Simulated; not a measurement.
Entries from a set of simulations; values are calculated unless marked as measured.

**Random alloy of the diamond Si-C (dilute carbon) line, x = 0.1094 (64 atoms): support functions against a reference**

The cell holds 64 atoms: 57 Si and 7 C. Its edges and angles: a = 10.520 Å, b = 10.520 Å, c = 10.520 Å, α = 90.0°, β = 90.0°, γ = 90.0°. It derives from Si (diamond Si-C (dilute carbon)) and C, repeated 2×2×2. diamond Si-C (dilute carbon): 64 atoms, 7 of 64 Si sites given to C at random, cell and internal coordinates interpolated linearly between the end members (Vegard's rule); not relaxed, displaced by a Gaussian of 0.02 A. Lattice constants are starting values near those of PBE.

| Property | Result |
| --- | --- |
| method | Kohn-Sham DFT, PBE, PAW (set soft_2), plane waves (and 3 further levels or steps) |
| program | unnamed code |
| settings of one run | cutoff 420 eV, 1×1×1 k-mesh, fixed occupations, threads 4, repeats 1×1×1, PAW set soft 2 |
| cost | 12 runs, 6.3 min in all on 4 threads of AMD EPYC 9R14 (Zen 4), shared host (the runs of this entry) |
| notes | One k-point samples the zone, so gaps and level spacings can miss the band edges. The geometry was built by rule, was displaced at random and isn’t relaxed at this level: its force components are 1.1 eV/Å r.m.s. The host structure and its lattice constant were typed by rule, without a check against the phase diagram. Only the Γ point is sampled, in a cell whose shortest periodic width is 11 Å. |
| free energy per atom | -593.2002 eV/atom |
| density | 2.403 g/cm³ |
| pressure | 4.81 GPa |
| r.m.s. force component | 1.09 eV/Å |
| spacing of highest filled and lowest empty level | 0.189 eV |
| wall time of the 11 DFT runs | 6.3 min |

Against plane waves at 750 eV, the forces differ by 0.076 meV/Å (0.007 %) with support functions medium, and by 0.014 meV/Å in the closest run (support functions high). At 64 atoms the fastest of the runs at a preset level, support functions low, takes 3.9 times the time of plane waves, in 11 SCF cycles against 10.

[Hosts, paths, dates, database ids (printed as entryN), source tags and the programs' standing remarks are cut or masked in the printed files.]
